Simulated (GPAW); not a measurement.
```xyz
4
Lattice="4.099 0.000 0.000 -2.049 3.550 0.000 0.000 0.000 21.906" Properties=species:S:1:pos:R:3 subject="Work function of H-GaAs-H chair monolayer at several levels" method="GPAW, PAW setups; slab in vacuum (and 2 further levels or steps)" program="GPAW 26.7.0" settings_of_one_run="mode pw, cutoff 500 eV, PBE, k mesh (9, 9), fermi-dirac smearing, smearing width 0.05 eV, nbands 200, dipole on, probe 6.8 Å, vac 9 Å" cost="9 runs, 6.4 min in all on 1 thread of Arm Neoverse V2, shared host (the runs of this entry)" notes="The levels nearest the Fermi level on the mesh lie 1.65 eV apart, so the slab is gapped there: the smearing puts the Fermi level inside the gap, and from either face the ionisation energy is the work function plus 0.84 eV. Both are Kohn-Sham levels on the mesh, and semilocal gaps are too small, so the affinity tends to come out too large and the ionisation energy too small. Work functions of a gapped slab move with the place of the Fermi level in the gap; over the runs without a planted fault the highest filled level on the mesh lies 6.00 (revPBE) to 6.41 eV (vdW-DF2) under the upper vacuum level. The relaxation of atoms and cell ran in a fully periodic cell without the dipole layer, so the atoms of this polar layer felt a small spurious field. The layer’s cell and atoms come from the relaxation; spin-orbit coupling and temperature are left out." work_function_upper_and_lower_face_fermi_level_placed_in_the_gap_by_the_smearing="5.200 and 3.912 eV" ionisation_energy_from_the_upper_face_highest_filled_level_on_the_mesh="6.04 eV" electron_affinity_from_the_upper_face_lowest_empty_kohn_sham_level_on_the_mesh="4.39 eV" dipole_along_the_normal="-0.104 e Å"
H     2.049    1.183    9.000
As    2.049    1.183   10.528
Ga    0.000    2.366   11.313
H     0.000    2.366   12.906
```

[Logs are printed without paths, hosts, clocks, repeated set-up lines and the standing remarks that a program may print on its own settings, such as how far it seeks lower states.]

[Hosts, paths, dates, database ids (printed as entryN), source tags and the programs' standing remarks are cut or masked in the printed files.]
